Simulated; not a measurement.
**Stretching the W chain started as a zigzag**

Aim: how do moment and conductance of the W chain started as a zigzag follow its length?

Main program and level: unnamed code; DFT PBE, plane waves, PAW; relaxation of a chain's period, in the first sound run; inputs show where later runs differ.

This is a report of a sequence of runs, with most program output left out.

In doubt: warnings of the run leave room for a lower electronic state (step 3), so energies may not be the lowest and differences between runs may mislead.

## 1. Set-up

The cell holds 2 atoms: 2 W. Its edges and angles: a = 9.000 Å, b = 7.500 Å, c = 5.435 Å, α = 90.0°, β = 90.0°, γ = 90.0°. Vacuum lies along a and b. The structure's axis is c.

## 2. Relaxing the period

Band widths follow the bond lengths, so the chain is relaxed first. The atoms and the third cell vector are free; the box across stays fixed as vacuum. Moments are seeded so that a magnetic state can form if it lies lower. A Fermi-Dirac smearing is set since the result may be a metal. The pressure printed is a third of the stress's trace over the whole box, vacuum included; only the stress along the axis is relaxed.

Contents of input.yaml:

```yaml
crystal:
  lattice:
    - [9.0, 0.0, 0.0]
    - [0.0, 7.5, 0.0]
    - [0.0, 0.0, 5.4354253816]
  atoms:
    - { symbol: W, position: [0.419720363, 0.5, 0.0], spin: 2.0 }
    - { symbol: W, position: [0.580279637, 0.5, 0.5], spin: 2.0 }
magnetization:
  spin_polarized: true
kpoints:
  mp_grid: { grid: [1, 1, 15] }
scf:
  occupations: { method: fermi_dirac, width: 0.05 }
hamiltonian:
  xc: pbe
relax:
  cell: { fix: [a, b, alpha, beta, gamma] }
  max_steps: 60
```

On the command line:

```sh
> dft run input.yaml --threads 4 --pin off --max-ram 8192MiB --backend cpu --events-out ev --progress --plain --runs-dir out
```

Elapsed: 43 s, on 4 threads of Arm Neoverse V2, shared host; peak memory 0.65 GiB; 2.7 min of CPU time.

Relaxation path:

| step | energy less that of the first step (eV) | largest force component (eV/Å) | pressure (GPa) | volume (Å³) |
| --- | --- | --- | --- | --- |
| 1 | 0.0000 | 1.6452 | -1.41 | 366.89 |
| 2 | -0.7467 | 1.1602 | -1.81 | 361.35 |
| 3 | -1.5980 | 0.5593 | -1.99 | 346.57 |
| 4 | -2.2207 | 0.2241 | -1.41 | 328.67 |
| 5 | -2.6672 | 0.2527 | -0.82 | 310.78 |
| 6 | -2.6712 | 1.9704 | 1.17 | 293.01 |
| 7 | -3.1772 | 2.4667 | 0.37 | 287.55 |
| 8 | -3.6331 | 1.9253 | -0.63 | 279.06 |
| 9 | -4.3010 | 2.3595 | -3.67 | 268.44 |
| 10 | -5.1294 | 1.7582 | -3.09 | 250.09 |
| 11 | -5.7189 | 2.0029 | -3.01 | 231.75 |
| 12 | -6.0977 | 3.2336 | 1.24 | 213.66 |
| 13 | -6.3346 | 1.3129 | -0.27 | 195.78 |
| 14 | -6.3696 | 0.3318 | -0.82 | 206.18 |
| 15 | -6.3992 | 0.1860 | -0.14 | 201.06 |
| 16 | -6.3997 | 0.0198 | 0.00 | 201.11 |
| 17 | -6.3997 | 0.0036 | -0.02 | 201.11 |
| 18* | -6.3982 | 0.0034 | -0.03 | 201.11 |

Relaxation steps marked * repeat the geometry before them on a plane-wave basis chosen anew for their cell, so energy and pressure can jump there.

The run keeps the 8 symmetry operations that it works with, so distortions that break them were not tested.

| cell as run | before | after | change |
| --- | --- | --- | --- |
| c (Å) | 5.435 | 2.979 | -45.2 % |

The atoms that moved most (Å, along periodic axes as changes of fractional coordinates times the final cell, across vacuum about the mean position):

| atom | dx | dy | dz | length |
| --- | --- | --- | --- | --- |
| W1 | -0.153 | 0.000 | 0.000 | 0.153 |
| W2 | 0.153 | 0.000 | 0.000 | 0.153 |

The relaxed structure:

```xyz
2
Lattice="9.0000 0.0000 0.0000 0.0000 7.5000 0.0000 0.0000 0.0000 2.9794" Properties=species:S:1:pos:R:3
W     3.6250    3.7500    0.0000
W     5.3750    3.7500    1.4897
```

This step gave:

- energy at zero smearing: -20762.0514 eV
- cell length along the wire: 2.979 Å

The cell's length comes to 2.979 Å with no moment. That is -45 % against the start, more than a small adjustment.

The cell shrank by 45.2 % in its periodic edges. First to last step the energy falls by 6.398 eV, across changes of basis; the largest move, 0.15 Å, is that of W1 and 1 other atom alike.

## 3. At a strained period, period over the relaxed period 0.88, k-mesh 1×1×31

This step: DFT PBE, plane waves, PAW; relaxation at a fixed period.

The period is set to 0.88 times the relaxed one and the atoms relax within it: the two rows can move towards or away from each other, so bond angles take up part of the strain.

The cell differs from the one that the last finished run ended in (c 2.979 → 2.622 Å).

input.yaml, the sections that differ from step 2:

```yaml
crystal:
  lattice:
    - [9.0, 0.0, 0.0]
    - [0.0, 7.5, 0.0]
    - [0.0, 0.0, 2.6218564777]
  atoms:
    - { symbol: W, position: [0.402772575, 0.5, 0.0], spin: 2.0 }
    - { symbol: W, position: [0.597227425, 0.5, 0.5], spin: 2.0 }
kpoints:
  mp_grid: { grid: [1, 1, 31] }
relax:
  max_steps: 40
# magnetization, scf, hamiltonian: as in step 2
```

Wall time 18 s (4 threads); peak memory 0.48 GiB; 64 s of CPU time.

Relaxation path:

| step | energy less that of the first step (eV) | largest force component (eV/Å) |
| --- | --- | --- |
| 1 | 0.0000 | 4.8478 |
| 2 | -0.5252 | 1.1627 |
| 3 | -0.6194 | 1.2342 |
| 4 | -0.2584 | 2.7801 |
| 5 | -0.6946 | 0.4269 |
| 6 | -0.6984 | 0.2723 |
| 7 | -0.7011 | 0.0098 |

Relaxation step 4 was tried and not accepted.

Forces are held to the 8 operations that the run works with; a distortion that breaks them can't arise in this run.

The atoms that moved most (Å):

| atom | dx | dy | dz | length |
| --- | --- | --- | --- | --- |
| W1 | -0.202 | 0.000 | 0.000 | 0.202 |
| W2 | 0.202 | 0.000 | 0.000 | 0.202 |

The relaxed structure:

```xyz
2
Lattice="9.0000 0.0000 0.0000 0.0000 7.5000 0.0000 0.0000 0.0000 2.6219" Properties=species:S:1:pos:R:3
W     3.4230    3.7500    0.0000
W     5.5770    3.7500    1.3109
```

This step gave:

| Item | Value |
| --- | --- |
| energy at zero smearing | -20761.6017 eV |
| total moment | 0.6107 μB |
| absolute moment | 0.6123 μB |

Site moment by atom:

| atom | site moment (μB) |
| --- | --- |
| W1 | 0.168 |
| W2 | 0.168 |

The relaxation ends 351 meV an atom lower, with a largest force component of 0.0098 eV/Å.

## 4. At a set period, period over the relaxed period 0.88, k-mesh 1×1×31

This step: DFT PBE, plane waves, PAW; channels and complex bands of a perfect chain.

The period is set to 0.88 times the relaxed one: the two rows can move towards or away from each other, so bond angles take up part of the strain.

input.yaml, the sections that differ from step 3:

```yaml
crystal:
  lattice:
    - [9.0, 0.0, 0.0]
    - [0.0, 7.5, 0.0]
    - [0.0, 0.0, 2.6218564777]
  atoms:
    - { symbol: W, position: [0.3803362297, 0.5, 0.0], spin: 0.17 }
    - { symbol: W, position: [0.6196637703, 0.5, 0.5], spin: 0.17 }
output:
  transmission:
    e_range: [-2, 2]
    de: 0.035
    kmesh: [1, 1]
    reduced_basis: true
    leads: [[0, 0]]
  stress: true
# magnetization, kpoints, scf, hamiltonian: as in step 3
# relax: removed
```

It took 63 s on 4 threads; peak memory 0.82 GiB.

Numbers from this step:

```
channels at the energy nearest the Fermi level, spin up   : 8
channels at the energy nearest the Fermi level, spin down : 4
conductance of the lead as this run defines it            : 5.855 G₀
band gap                                                  : 0 eV
```

Table of open channels of the lead by energy, zero at the Fermi level:

| energy (eV) | spin up | spin down |
| --- | --- | --- |
| -2.000 | 4 | 1 |
| -1.790 | 4 | 3 |
| -1.615 | 4 | 4 |
| -1.405 | 4 | 4 |
| -1.195 | 4 | 4 |
| -0.985 | 4 | 4 |
| -0.810 | 4 | 4 |
| -0.600 | 4 | 4 |
| -0.390 | 4 | 4 |
| -0.215 | 4 | 4 |
| -0.005 | 8 | 4 |
| 0.205 | 8 | 8 |
| 0.415 | 6 | 8 |
| 0.590 | 6 | 7 |
| 0.800 | 5 | 6 |
| 1.010 | 7 | 9 |
| 1.185 | 6 | 7 |
| 1.395 | 6 | 6 |
| 1.605 | 4 | 6 |
| 1.815 | 3 | 3 |

At the computed energy nearest the Fermi level there are 8 spin-up and 4 spin-down channels, and the thermal average gives 5.86 G₀.

## 5. Strain along the wire, period over the relaxed period 0.92, k-mesh 1×1×30

This step: DFT PBE, plane waves, PAW; relaxation at a fixed period.

The period is set to 0.92 times the relaxed one and the atoms relax within it: the two rows can move towards or away from each other, so bond angles take up part of the strain.

The cell differs from the one that the last finished run ended in (c 2.622 → 2.741 Å).

input.yaml, the sections that differ from step 4:

```yaml
crystal:
  lattice:
    - [9.0, 0.0, 0.0]
    - [0.0, 7.5, 0.0]
    - [0.0, 0.0, 2.7410317721]
  atoms:
    - { symbol: W, position: [0.402772575, 0.5, 0.0], spin: 2.0 }
    - { symbol: W, position: [0.597227425, 0.5, 0.5], spin: 2.0 }
kpoints:
  mp_grid: { grid: [1, 1, 30] }
relax:
  max_steps: 40
# magnetization, scf, hamiltonian: as in step 4
# output: removed
```

The job ended after 11 s (4 threads; peak memory 0.49 GiB).

The steps of the relaxation:

| step | energy less that of the first step (eV) | largest force component (eV/Å) |
| --- | --- | --- |
| 1 | 0.0000 | 2.8551 |
| 2 | -0.0947 | 0.7039 |
| 3 | -0.1094 | 0.2689 |
| 4 | -0.1114 | 0.0600 |
| 5 | -0.1114 | 0.0059 |
| 6 | -0.1114 | 0.0059 |

The run keeps the 8 symmetry operations that it works with, so distortions that break them were not tested.

The atoms that moved most (Å):

| atom | dx | dy | dz | length |
| --- | --- | --- | --- | --- |
| W1 | -0.044 | 0.000 | 0.000 | 0.044 |
| W2 | 0.044 | 0.000 | 0.000 | 0.044 |

The relaxed structure:

```
W
1.0
     9.00000    0.00000    0.00000
     0.00000    7.50000    0.00000
     0.00000    0.00000    2.74103
W
2
Cartesian
  3.5814 3.7500 0.0000
  5.4186 3.7500 1.3705
```

The relaxation ends 56 meV an atom lower, with a largest force component of 0.0059 eV/Å. No moment survives the cycle: this start ends non-magnetic.

## 6. At a set period, period over the relaxed period 0.92, k-mesh 1×1×30

This step: DFT PBE, plane waves, PAW; channels and complex bands of a perfect chain.

The period is set to 0.92 times the relaxed one: the two rows can move towards or away from each other, so bond angles take up part of the strain.

input.yaml, the sections that differ from step 5:

```yaml
crystal:
  lattice:
    - [9.0, 0.0, 0.0]
    - [0.0, 7.5, 0.0]
    - [0.0, 0.0, 2.7410317721]
  atoms:
    - { symbol: W, position: [0.3979373139, 0.5, 0.0], spin: 2.0 }
    - { symbol: W, position: [0.6020626861, 0.5, 0.5], spin: 2.0 }
output:
  transmission:
    e_range: [-2, 2]
    de: 0.035
    kmesh: [1, 1]
    reduced_basis: true
    leads: [[0, 0]]
  stress: true
# magnetization, kpoints, scf, hamiltonian: as in step 5
# relax: removed
```

The job ended after 61 s (4 threads; peak memory 0.79 GiB; 3.6 min of CPU time).

At the computed energy nearest the Fermi level there are 4 spin-up and 4 spin-down channels, and the thermal average gives 4.15 G₀.

## 7. At a strained period, period over the relaxed period 0.96, k-mesh 1×1×28

This step: DFT PBE, plane waves, PAW; relaxation at a fixed period.

The period is set to 0.96 times the relaxed one and the atoms relax within it: the two rows can move towards or away from each other, so bond angles take up part of the strain.

The cell differs from the one that the last finished run ended in (c 2.741 → 2.860 Å).

input.yaml, the sections that differ from step 6:

```yaml
crystal:
  lattice:
    - [9.0, 0.0, 0.0]
    - [0.0, 7.5, 0.0]
    - [0.0, 0.0, 2.8602070665]
  atoms:
    - { symbol: W, position: [0.402772575, 0.5, 0.0], spin: 2.0 }
    - { symbol: W, position: [0.597227425, 0.5, 0.5], spin: 2.0 }
kpoints:
  mp_grid: { grid: [1, 1, 28] }
relax:
  max_steps: 40
# magnetization, scf, hamiltonian: as in step 6
# output: removed
```

Run time: 6.9 s. Hardware: 4 threads; peak memory 0.48 GiB.

Relaxation path:

| step | energy less that of the first step (eV) | largest force component (eV/Å) |
| --- | --- | --- |
| 1 | 0.0000 | 1.3102 |
| 2 | -0.0136 | 0.8283 |
| 3 | -0.0254 | 0.1132 |
| 4 | -0.0256 | 0.0014 |
| 5 | -0.0256 | 0.0014 |

Forces are held to the 8 operations that the run works with; a distortion that breaks them can't arise in this run.

The atoms that moved most (Å):

| atom | dx | dy | dz | length |
| --- | --- | --- | --- | --- |
| W1 | -0.020 | 0.000 | 0.000 | 0.020 |
| W2 | 0.020 | 0.000 | 0.000 | 0.020 |

Final coordinates:

```xyz
2
Lattice="9.0000 0.0000 0.0000 0.0000 7.5000 0.0000 0.0000 0.0000 2.8602" Properties=species:S:1:pos:R:3
W     3.6049    3.7500    0.0000
W     5.3951    3.7500    1.4301
```

The relaxation ends 13 meV an atom lower, with a largest force component of 0.0014 eV/Å. No moment survives the cycle: this start ends non-magnetic.

## 8. The chain at a fixed length, period over the relaxed period 0.96, k-mesh 1×1×28

This step: DFT PBE, plane waves, PAW; channels and complex bands of a perfect chain.

The period is set to 0.96 times the relaxed one: the two rows can move towards or away from each other, so bond angles take up part of the strain.

input.yaml, the sections that differ from step 7:

```yaml
crystal:
  lattice:
    - [9.0, 0.0, 0.0]
    - [0.0, 7.5, 0.0]
    - [0.0, 0.0, 2.8602070665]
  atoms:
    - { symbol: W, position: [0.4005472547, 0.5, 0.0], spin: 2.0 }
    - { symbol: W, position: [0.5994527453, 0.5, 0.5], spin: 2.0 }
output:
  transmission:
    e_range: [-2, 2]
    de: 0.035
    kmesh: [1, 1]
    reduced_basis: true
    leads: [[0, 0]]
  stress: true
# magnetization, kpoints, scf, hamiltonian: as in step 7
# relax: removed
```

The job ended after 43 s (4 threads; peak memory 0.66 GiB; 2.5 min of CPU time).

At the computed energy nearest the Fermi level there are 4 spin-up and 4 spin-down channels, and the thermal average gives 4.00 G₀.

For the conductance of the lead as this run defines it, step 6 gave 4.15 G₀; this run, with period over the relaxed period 0.96 and k-mesh 1×1×28, gives 4.00 G₀ (-4 %).

## 9. At a strained period, period over the relaxed period 1, k-mesh 1×1×27

This step: DFT PBE, plane waves, PAW; relaxation at a fixed period.

The period is set to 1.0 times the relaxed one and the atoms relax within it, as the point of reference.

input.yaml, the sections that differ from step 8:

```yaml
crystal:
  lattice:
    - [9.0, 0.0, 0.0]
    - [0.0, 7.5, 0.0]
    - [0.0, 0.0, 2.979382361]
  atoms:
    - { symbol: W, position: [0.402772575, 0.5, 0.0], spin: 2.0 }
    - { symbol: W, position: [0.597227425, 0.5, 0.5], spin: 2.0 }
kpoints:
  mp_grid: { grid: [1, 1, 27] }
relax:
  max_steps: 40
# magnetization, scf, hamiltonian: as in step 8
# output: removed
```

The job ended after 5.1 s (4 threads; peak memory 0.49 GiB; 18 s of CPU time).

No atom moved by 0.005 Å in the relaxation.

The starting moments have collapsed: the run ends non-magnetic.

## 10. At a set period, period over the relaxed period 1, k-mesh 1×1×27

This step: DFT PBE, plane waves, PAW; channels and complex bands of a perfect chain.

The period is set to 1.0 times the relaxed one, as the point of reference.

input.yaml, the sections that differ from step 9:

```yaml
crystal:
  lattice:
    - [9.0, 0.0, 0.0]
    - [0.0, 7.5, 0.0]
    - [0.0, 0.0, 2.979382361]
  atoms:
    - { symbol: W, position: [0.4027155821, 0.5, 0.0], spin: 2.0 }
    - { symbol: W, position: [0.5972844179, 0.5, 0.5], spin: 2.0 }
output:
  transmission:
    e_range: [-2, 2]
    de: 0.035
    kmesh: [1, 1]
    reduced_basis: true
    leads: [[0, 0]]
  stress: true
# magnetization, kpoints, scf, hamiltonian: as in step 9
# relax: removed
```

The job ended after 42 s (4 threads; peak memory 0.66 GiB; 2.5 min of CPU time).

Open channels of the lead against energy, zero at the Fermi level:

| energy (eV) | spin up | spin down |
| --- | --- | --- |
| -2.000 | 3 | 3 |
| -1.790 | 2 | 2 |
| -1.615 | 3 | 3 |
| -1.405 | 3 | 3 |
| -1.195 | 3 | 3 |
| -0.985 | 3 | 3 |
| -0.810 | 3 | 3 |
| -0.600 | 3 | 3 |
| -0.390 | 4 | 4 |
| -0.215 | 4 | 4 |
| -0.005 | 4 | 4 |
| 0.205 | 2 | 2 |
| 0.415 | 2 | 2 |
| 0.590 | 1 | 1 |
| 0.800 | 4 | 4 |
| 1.010 | 2 | 2 |
| 1.185 | 5 | 5 |
| 1.395 | 4 | 4 |
| 1.605 | 5 | 5 |
| 1.815 | 3 | 3 |

At the computed energy nearest the Fermi level there are 4 spin-up and 4 spin-down channels, and the thermal average gives 3.91 G₀.

## 11. At a strained period, period over the relaxed period 1.04, k-mesh 1×1×26

This step: DFT PBE, plane waves, PAW; relaxation at a fixed period.

The period is set to 1.04 times the relaxed one and the atoms relax within it: the two rows can move towards or away from each other, so bond angles take up part of the strain.

The cell differs from the one that the last finished run ended in (c 2.979 → 3.099 Å).

input.yaml, the sections that differ from step 10:

```yaml
crystal:
  lattice:
    - [9.0, 0.0, 0.0]
    - [0.0, 7.5, 0.0]
    - [0.0, 0.0, 3.0985576554]
  atoms:
    - { symbol: W, position: [0.402772575, 0.5, 0.0], spin: 2.0 }
    - { symbol: W, position: [0.597227425, 0.5, 0.5], spin: 2.0 }
kpoints:
  mp_grid: { grid: [1, 1, 26] }
relax:
  max_steps: 40
# magnetization, scf, hamiltonian: as in step 10
# output: removed
```

Wall time 6.7 s (4 threads); peak memory 0.51 GiB; 25 s of CPU time.

The relaxation ends 11 meV an atom lower, with a largest force component of 1.4e-4 eV/Å.

## 12. At a set period, period over the relaxed period 1.04, k-mesh 1×1×26

This step: DFT PBE, plane waves, PAW; channels and complex bands of a perfect chain.

The period is set to 1.04 times the relaxed one: the two rows can move towards or away from each other, so bond angles take up part of the strain.

input.yaml, the sections that differ from step 11:

```yaml
crystal:
  lattice:
    - [9.0, 0.0, 0.0]
    - [0.0, 7.5, 0.0]
    - [0.0, 0.0, 3.0985576554]
  atoms:
    - { symbol: W, position: [0.4049279846, 0.5, 0.0], spin: 2.0 }
    - { symbol: W, position: [0.5950720154, 0.5, 0.5], spin: 2.0 }
output:
  transmission:
    e_range: [-2, 2]
    de: 0.035
    kmesh: [1, 1]
    reduced_basis: true
    leads: [[0, 0]]
  stress: true
# magnetization, kpoints, scf, hamiltonian: as in step 11
# relax: removed
```

The job ended after 48 s (4 threads; peak memory 0.67 GiB; 2.8 min of CPU time).

At the computed energy nearest the Fermi level there are 4 spin-up and 4 spin-down channels, and the thermal average gives 3.02 G₀. The change of length costs 0.062 eV a cell and leaves no moment.

Between step 6 and this run (period over the relaxed period 1.04 and k-mesh 1×1×26) the value for the conductance of the lead as this run defines it moves from 4.15 G₀ to 3.02 G₀ (-27 %).

## 13. Strain along the wire, period over the relaxed period 1.08, k-mesh 1×1×25

This step: DFT PBE, plane waves, PAW; relaxation at a fixed period.

The period is set to 1.08 times the relaxed one and the atoms relax within it: the two rows can move towards or away from each other, so bond angles take up part of the strain.

The cell differs from the one that the last finished run ended in (c 3.099 → 3.218 Å).

input.yaml, the sections that differ from step 12:

```yaml
crystal:
  lattice:
    - [9.0, 0.0, 0.0]
    - [0.0, 7.5, 0.0]
    - [0.0, 0.0, 3.2177329499]
  atoms:
    - { symbol: W, position: [0.402772575, 0.5, 0.0], spin: 2.0 }
    - { symbol: W, position: [0.597227425, 0.5, 0.5], spin: 2.0 }
kpoints:
  mp_grid: { grid: [1, 1, 25] }
relax:
  max_steps: 40
# magnetization, scf, hamiltonian: as in step 12
# output: removed
```

Wall time 8.9 s (4 threads); peak memory 0.51 GiB; 34 s of CPU time.

The relaxation ends 45 meV an atom lower, with a largest force component of 9.4e-4 eV/Å.

[end of part 1 of 2]

[Logs are printed without paths, hosts, clocks, repeated set-up lines and the standing remarks that a program may print on its own settings, such as how far it seeks lower states.]

[Hosts, paths, dates, database ids (printed as entryN), source tags and the programs' standing remarks are cut or masked in the printed files.]
